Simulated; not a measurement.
# 1T-CrTe2 monolayer in a perpendicular field

Wanted: the out-of-plane response of the 1T-CrTe2 monolayer. A positive field points along +c.

Calculated with an electronic-structure code; plane-wave DFT, PBE-D3(BJ), built-in PAW (set soft_1); PAW set soft_1.

This is a report of a sequence of runs, with most program output left out.

### 1. Set-up

The cell holds 3 atoms: 2 Te and 1 Cr. Cell: a = 3.690 Å, b = 3.690 Å, c = 37.355 Å, α = 90.0°, β = 90.0°, γ = 120.0°. Vacuum lies along c.

### 2. Relaxation

The starting cell is a guess, so the in-plane lattice and the atoms are relaxed first, with the slab cut off from its images along the normal.

input.yaml

```yaml
crystal:
  lattice:
    - [3.69, 0.0, 0.0]
    - [-1.845, 3.19563374, 0.0]
    - [0.0, 0.0, 37.3553769996]
  atoms:
    - { symbol: Te, position: [0.6666666667, 0.3333333333, 0.4577654242] }
    - { symbol: Cr, position: [0.0, 0.0, 0.5], spin: 3.0 }
    - { symbol: Te, position: [0.3333333333, 0.6666666667, 0.5422345758] }
  periodic: [true, true, false]
magnetization:
  spin_polarized: true
kpoints:
  mp_grid: { grid: [12, 12, 1] }
hamiltonian:
  xc: pbe
  dispersion: d3bj
  pseudopotentials: { kind: paw, paw: { folder: soft_1 } }
scf:
  occupations: { method: fermi_dirac, width: 0.05 }
  convergence: { dr2_threshold: 1.0e-09 }
relax:
  f_tol: 0.004
  max_steps: 90
  cell: {}
output:
  write_potential: true
  write_density: true
  volumetric_format: npy
```

Launch:

```bash
dft run input.yaml --threads 2 --pin off --max-ram 3072MiB --backend cpu --events-out ev --progress --plain --runs-dir out
```

Run time: 2.1 min. Hardware: 2 threads of Intel Xeon Platinum 8375C at 2.90GHz (Ice Lake), shared host; peak memory 0.92 GiB.

The steps of the relaxation:

```csv
step,energy less that of the first step (eV),largest force component (eV/Å),volume (Å³)
1,0.0000,0.5506,440.49
2,0.0066,0.5978,427.89
3,-0.0463,0.0393,432.26
4,-0.0490,0.0199,428.19
5,-0.0496,0.0002,425.55
6*,-0.0490,0.0001,425.55
```

Relaxation steps marked * repeat the geometry before them on a plane-wave basis chosen anew for their cell, so energy and pressure can jump there. Relaxation step 2 was tried and not accepted.

The run keeps the 12 symmetry operations that it works with, so distortions that break them were not tested.

```
cell as run  before  after  change
      a (Å)   3.690  3.627  -1.7 %
      b (Å)   3.690  3.627  -1.7 %
```

The atoms that moved most (Å, along periodic axes as changes of fractional coordinates times the final cell, across vacuum about the mean position):

```
atom     dx     dy      dz  length
 Te3  0.000  0.000   0.097   0.097
 Te1  0.000  0.000  -0.097   0.097
```

The relaxed structure:

```xyz
3
Lattice="3.6269 0.0000 0.0000 -1.8134 3.1410 0.0000 0.0000 0.0000 37.3554" Properties=species:S:1:pos:R:3
Te    1.8134    1.0470   17.0025
Cr    0.0000    0.0000   18.6777
Te    0.0000    2.0940   20.3528
```

This step gave:

```yaml
energy_at_zero_smearing: -17339.4581 eV
total_moment: 2.400 μB
site_moments: -0.1303, 2.606, -0.1303 μB
```

Site moment by atom:

```
atom  site moment (μB)
 Te1             -0.13
 Cr2              2.61
 Te3             -0.13
```

The lattice constant a goes from 3.690 to 3.627 Å.

### 3. Single point, field 0

A sawtooth potential applies the field, turning back in the middle of the vacuum. With the dipole correction the typed value is the field outside the slab. The induced dipole is small, so the SCF threshold is tight.

The cell differs from the one that the last finished run ended in (c 37.355 → 21.350 Å).

input.yaml

```yaml
crystal:
  lattice:
    - [3.6268724153, 0.0, 0.0]
    - [-1.8134362077, 3.140963648, 0.0]
    - [0.0, 0.0, 21.3503155849]
  atoms:
    - { symbol: Te, position: [0.6666666667, 0.3333333333, 0.4215394365], spin: -0.13 }
    - { symbol: Cr, position: [0.0, 0.0, 0.5], spin: 2.61 }
    - { symbol: Te, position: [0.3333333333, 0.6666666667, 0.5784605635], spin: -0.13 }
magnetization:
  spin_polarized: true
kpoints:
  mp_grid: { grid: [18, 18, 1] }
  band_path:
    path: [[0, 0, 0], [0.5, 0, 0], [0.33333333, 0.33333333, 0], [0, 0, 0]]
    npoints: 16
hamiltonian:
  xc: pbe
  dispersion: d3bj
  pseudopotentials: { kind: paw, paw: { folder: soft_1 } }
scf:
  occupations: { method: fermi_dirac, width: 0.02585 }
  convergence: { dr2_threshold: 1.0e-10 }
efield:
  axis: 3
  dipole_correction: true
  ramp_position: 0.97
  ramp_width: 0.06
  amplitude: 0
output:
  dos: { projected: true, e_range: [-6, 5] }
  write_potential: true
  write_density: true
  volumetric_format: npy
  elf: true
```

Run time: 51 s. Hardware: 2 threads; peak memory 0.87 GiB; 98 s of CPU time.

This step gave:

```
energy at zero smearing   : -17339.4601 eV
total moment              : 2.450 μB
site moments              : -0.1251, 2.631, -0.1251 μB
work function, upper face : 5.020 eV
dipole along the normal   : -9.67e-8 e·Å
```

Running mean over a fixed 2.5 Å (it still follows the layers) of the planar mean; the ramp of the sawtooth is left out. Electron's electrostatic potential energy less the Fermi level against z:

```csv
z (Å),electron's electrostatic potential energy less the Fermi level (eV)
3.0,5.02
3.5,5.02
4.0,5.02
4.5,5.02
5.0,5.02
5.5,5.00
6.0,4.95
6.5,4.74
7.0,3.86
7.5,1.79
8.0,-0.360
8.5,-2.60
9.0,-4.36
9.5,-5.74
10.0,-5.82
10.5,-5.67
11.0,-5.67
11.5,-5.88
12.0,-5.45
12.5,-3.84
13.0,-1.97
13.5,0.298
14.0,2.45
14.5,4.26
15.0,4.83
15.5,4.97
16.0,5.01
16.5,5.02
17.0,5.02
17.5,5.02
18.0,5.02
```

The density of states has structure finer than the step of the table below, so its rows give means over 0.25 eV, whole bins alone (the curve runs from -6 to 1.99 eV). Peaks (eV: height): total -3.990: 4.98, -1.970: 5.67, -1.730: 6.73, -1.040: 5.73, -0.620: 6.23, -0.430: 5.42, -0.290: 6.22; up -3.990: 3.61, -1.970: 4.45, -1.730: 4.37, -1.040: 3.86, -0.620: 5.48, -0.430: 4.89, -0.290: 5.81; down -3.880: 2.26, -1.730: 2.36, -1.620: 2.92, -1.400: 2.61, -0.980: 3.27, -0.820: 2.45, 1.360: 2.31.

Density of states against energy, zero at the Fermi level; means over each step; values in states/eV a cell:

```
energy (eV)  total     up   down
      -5.50      0      0      0
      -5.25  0.174  0.174      0
      -5.00  0.661  0.435  0.226
      -4.75  0.924  0.486  0.438
      -4.50   1.34  0.848  0.488
      -4.25   2.25   1.07   1.18
      -4.00   3.46   2.00   1.47
      -3.75   2.74   1.32   1.42
      -3.50   2.03  0.805   1.22
      -3.25   1.13  0.509  0.621
      -3.00   2.02   1.64  0.380
      -2.75   2.94   1.77   1.17
      -2.50   2.53   1.17   1.36
      -2.25   3.37   2.27   1.10
      -2.00   4.21   2.85   1.36
      -1.75   4.02   2.10   1.92
      -1.50   4.06   1.70   2.36
      -1.25   3.87   1.80   2.08
      -1.00   4.26   2.22   2.04
      -0.75   3.66   2.44   1.22
      -0.50   2.37   1.74  0.638
      -0.25   3.31   2.93  0.386
       0.00   1.71   1.42  0.297
       0.25  0.999  0.766  0.232
       0.50  0.709  0.526  0.184
       0.75  0.767  0.375  0.392
       1.00   1.22  0.441  0.777
       1.25   2.33   1.08   1.25
       1.50   2.33   1.33   1.01
       1.75   1.82   1.10  0.717
```

Projected DOS per atom over height of the atomic layer and energy from the Fermi level. Layers: Te Cr Te from below.

Ten even steps from '_' (0.00 states/eV) to '@' (2.01 states/eV), each cell a mean:
```
::**::
::##::
..==..
__..__
......
::==::
::@@::
==**==
++@@++
++%%++
**##**
==%%==
======
------
::..::
==::==
**::**
--..--
......
______
______
______
```
Columns: height of the atomic layer (Å) from 9 to 12.4; rows upwards: energy from the Fermi level (eV) from -5.96 to 1.96.

Projected DOS per atom, spin up over height of the atomic layer and energy from the Fermi level. Layers: Te Cr Te from below.

Values in states/eV, 22 rows by 3 columns, each cell a mean:
```
0.30 0.42 0.30
0.38 0.49 0.38
0.21 0.26 0.21
0.15 0.09 0.15
0.21 0.21 0.21
0.34 0.78 0.34
0.31 1.79 0.31
0.43 1.17 0.43
0.33 1.42 0.33
0.38 1.05 0.38
0.59 1.10 0.59
0.54 1.39 0.54
0.35 0.64 0.35
0.49 0.68 0.49
0.19 0.23 0.19
0.40 0.29 0.40
0.71 0.36 0.71
0.36 0.23 0.36
0.18 0.15 0.18
0.13 0.11 0.13
0.00 0.00 0.00
0.00 0.00 0.00
```
Columns: height of the atomic layer (Å) from 9 to 12.4; rows upwards: energy from the Fermi level (eV) from -5.96 to 1.96.

Projected DOS per atom, spin down over height of the atomic layer and energy from the Fermi level. Layers: Te Cr Te from below.

Values in states/eV, 22 rows by 3 columns, each cell a mean:
```
0.13 0.85 0.13
0.07 1.08 0.07
0.06 0.70 0.06
0.05 0.26 0.05
0.06 0.08 0.06
0.10 0.09 0.10
0.19 0.09 0.19
0.49 0.15 0.49
0.70 0.59 0.70
0.80 0.63 0.80
0.65 0.41 0.65
0.46 0.28 0.46
0.57 0.26 0.57
0.23 0.10 0.23
0.30 0.12 0.30
0.52 0.18 0.52
0.67 0.17 0.67
0.33 0.13 0.33
0.17 0.09 0.17
0.05 0.03 0.05
0.00 0.00 0.00
0.00 0.00 0.00
```
Columns: height of the atomic layer (Å) from 9 to 12.4; rows upwards: energy from the Fermi level (eV) from -5.96 to 1.96.

Deep bands are left out, so band numbers here count from the lowest band kept and differ from the log's. The electronic bands at the labelled points (eV, zero at the Fermi level; # counts the bands kept):

```
  point  up #6  up #7  up #8  up #9  down #4  down #5  down #6  down #7
      Γ  -1.08  -0.98   1.74   1.74    -0.98     1.36     1.36     1.39
halfway  -1.20  -0.90  -0.03   0.86    -1.10    -0.92    -0.02     1.07
      M  -1.28  -0.60  -0.48  -0.35    -1.72    -1.40    -0.53     0.72
halfway  -1.88  -0.64  -0.40  -0.32    -2.04    -1.72    -1.66     1.46
      K  -2.09  -0.70  -0.31  -0.31    -2.92    -1.67    -1.67     2.07
halfway  -0.98  -0.93  -0.03   0.27    -1.42    -1.19    -0.74     1.53
      Γ  -1.08  -0.98   1.74   1.74    -0.98     1.36     1.36     1.39
```

Spin density in the ca plane at fractional y = 0.000, with atoms of Cr within 0.2 Å of it.

Ten even steps from '0' (0.0 e/Å³) to '9' (3.2 e/Å³), each cell a mean:
```
00000000000000000000000375100000000000000000
00000000000000000000000011000000000000000000
00000000000000000000000000000000000000000000
00000000000000000000000000000000000000000000
00000000000000000000000000000000000000000000
00000000000000000000000000000000000000000000
00000000000000000000000000000000000000000000
00000000000000000000000132000000000000000000
00000000000000000000001497200000000000000000
```
Columns run along c (16.0 Å, from fractional 0.09 to 0.84 of the cell), rows up along a (3.6 Å). Atoms in or near the plane, at fractional coordinates: Cr at (0.50, 0.00).

Valence density in the ca plane at fractional y = 0.000, with atoms of Cr within 0.2 Å of it. It is the smooth field of the valence electrons, not physical close to the nuclei.

Values in units of 1e0 e/Å³, 5 rows by 16 columns, each cell a mean:
```
0.0 0.0 0.0 0.0 0.0 0.0 0.1 0.2 3.8 3.8 0.2 0.1 0.0 0.0 0.0 0.0
0.0 0.0 0.0 0.0 0.0 0.0 0.2 0.3 0.3 0.3 0.3 0.2 0.0 0.0 0.0 0.0
0.0 0.0 0.0 0.0 0.0 0.0 0.2 0.4 0.2 0.2 0.4 0.2 0.0 0.0 0.0 0.0
0.0 0.0 0.0 0.0 0.0 0.0 0.1 0.3 0.5 0.5 0.3 0.1 0.0 0.0 0.0 0.0
0.0 0.0 0.0 0.0 0.0 0.0 0.0 0.2 5.9 5.9 0.2 0.0 0.0 0.0 0.0 0.0
```
Columns run along c (16.0 Å, from fractional 0.09 to 0.84 of the cell), rows up along a (3.6 Å). Atoms in or near the plane, at fractional coordinates: Cr at (0.50, 0.00).

Electrostatic potential energy in the ca plane at fractional y = 0.000, with atoms of Cr within 0.2 Å of it. With pseudopotentials it is smooth inside the atoms' cores, unlike the true potential.

Values in eV, 5 rows by 16 columns, each cell a mean:
```
  5   5   5   5   5   5   3   1 -20 -20   1   3   5   5   5   5
  5   5   5   5   5   4   1  -3  -3  -3  -3   1   4   5   5   5
  5   5   5   5   5   4  -1  -8   1   1  -8  -1   4   5   5   5
  5   5   5   5   5   4   2  -2  -7  -7  -2   2   4   5   5   5
  5   5   5   5   5   5   4   1 -21 -21   1   4   5   5   5   5
```
Columns run along c (16.0 Å, from fractional 0.09 to 0.84 of the cell; values clipped at the 3rd and 97th percentile), rows up along a (3.6 Å). Atoms in or near the plane, at fractional coordinates: Cr at (0.50, 0.00).

The work function of the upper face is 5.02 eV.

### 4. Single point, field 0.1 V/Å

Edit input.yaml of step 3 so:

```diff
@@ -26,7 +26,6 @@
   dipole_correction: true
-  ramp_position: 0.97
-  ramp_width: 0.06
-  amplitude: 0
+  ramp_position: 0.9297
+  ramp_width: 0.1405
+  amplitude: 0.1
 output:
-  dos: { projected: true, e_range: [-6, 5] }
   write_potential: true
@@ -34,2 +33 @@
   volumetric_format: npy
-  elf: true
```

It took 52 s on 2 threads; peak memory 0.87 GiB; 100 s of CPU time.

The dipole is 0.0382 e·Å.

### 5. Single point, field -0.1 V/Å

Edit input.yaml of step 4 so:

```diff
@@ -28,3 +28,3 @@
   ramp_width: 0.1405
-  amplitude: 0.1
+  amplitude: -0.1
 output:
```

Wall time 50 s (2 threads); peak memory 0.88 GiB; 96 s of CPU time.

The dipole is -0.0382 e·Å.

### 6. Response, atoms held

This step: plane-wave DFT, PBE-D3(BJ), built-in PAW (set soft_1); response to a field along the normal, atoms held; PAW set soft_1.

The dipoles give the slope, and the difference of two potentials shows where the field is screened.

Numbers from this step:

```
equivalent conductor thickness p/(ε₀AE) : 6.072 Å
distance between the outer atoms        : 3.350 Å
```

Table of dipole of the cell by applied field:

```csv
applied field (V/Å),dipole of the cell (e·Å)
-0.1000,-0.0382
0.0000,-9.7e-8
0.1000,0.0382
```

The total moment stays at 2.45 μB for applied field from -0.1 to 0.1 V/Å.

Local field over the applied field, running mean. From the potentials at -0.1 and 0.1 V/Å; running mean over 2.5 Å. The local field over applied field by z:

```
z (Å)  local field over applied field
  4.5                           0.997
  5.0                           0.991
  5.5                           0.975
  6.0                           0.936
  6.5                           0.854
  7.0                           0.714
  7.5                           0.544
  8.0                           0.369
  8.5                           0.209
  9.0                          0.0939
  9.5                          0.0467
 10.0                          0.0321
 10.5                          0.0217
 11.0                          0.0238
 11.5                          0.0360
 12.0                          0.0548
 12.5                           0.121
 13.0                           0.254
 13.5                           0.421
 14.0                           0.596
 14.5                           0.761
 15.0                           0.884
 15.5                           0.951
 16.0                           0.981
 16.5                           0.993
 17.0                           0.998
```

Electrons, planar mean, per unit field. Induced electron density against z:

z (Å), induced electron density (e/Å³ per V/Å) and a bar from the least value:
```
      4.5    0.00001 ################
      5.0    0.00004 ################
      5.5    0.00012 ################
      6.0    0.00032 #################
      6.5    0.00079 ###################
      7.0    0.00179 ########################
      7.5    0.00317 ##############################
      8.0    0.00307 ##############################
      8.5    0.00087 ####################
      9.0    0.00066 ###################
      9.5    0.00041 #################
     10.0   -0.00058 #############
     10.5   -0.00032 ##############
     11.0    0.00067 ###################
     11.5    0.00014 ################
     12.0   -0.00039 ##############
     12.5   -0.00074 ############
     13.0   -0.00135 #########
     13.5   -0.00344 
     14.0   -0.00278 ###
     14.5   -0.00142 #########
     15.0   -0.00061 #############
     15.5   -0.00024 ###############
     16.0   -0.00009 ###############
     16.5   -0.00003 ###############
     17.0   -0.00001 ################
```

By hand: between -0.1 and 0.1 V/Å the dipole changes by 0.07645 e·Å, a slope of 0.3823 e·Å²/V. A perfect conductor of thickness t has p = ε₀AEt, so t = 180.95 × 0.3823 / 11.392 = 6.07 Å (e/ε₀ = 180.95 V·Å, A in Å²).

The induced dipole is that of a conductor 6.07 Å thick.

### 7. Results

```json
{"gap without field": "none", "work function, upper face": "5.02 eV", "equivalent conductor thickness, atoms held": "6.07 Å"}
```

What this shows: The induced dipole equals that of a perfect conductor 6.07 Å thick, while the outer atoms lie 3.35 Å apart. There is no gap over 0.03 eV, with or without the field. For an open d or f shell that can be the fault of a semilocal functional without a Hubbard term. The magnetic order is the one reached from the typed start; other orders were not compared. Spin-orbit coupling is left out, which matters for the bands of elements this heavy.

[Logs are printed without paths, hosts, clocks, repeated set-up lines and the standing remarks that a program may print on its own settings, such as how far it seeks lower states.]

[Hosts, paths, dates, database ids (printed as entryN), source tags and the programs' standing remarks are cut or masked in the printed files.]

[Maps of the electrostatic potential energy from the program leave out the sawtooth potential of an applied field or a dipole correction, so their vacuum need not be flat; planar profiles and work functions include it.]
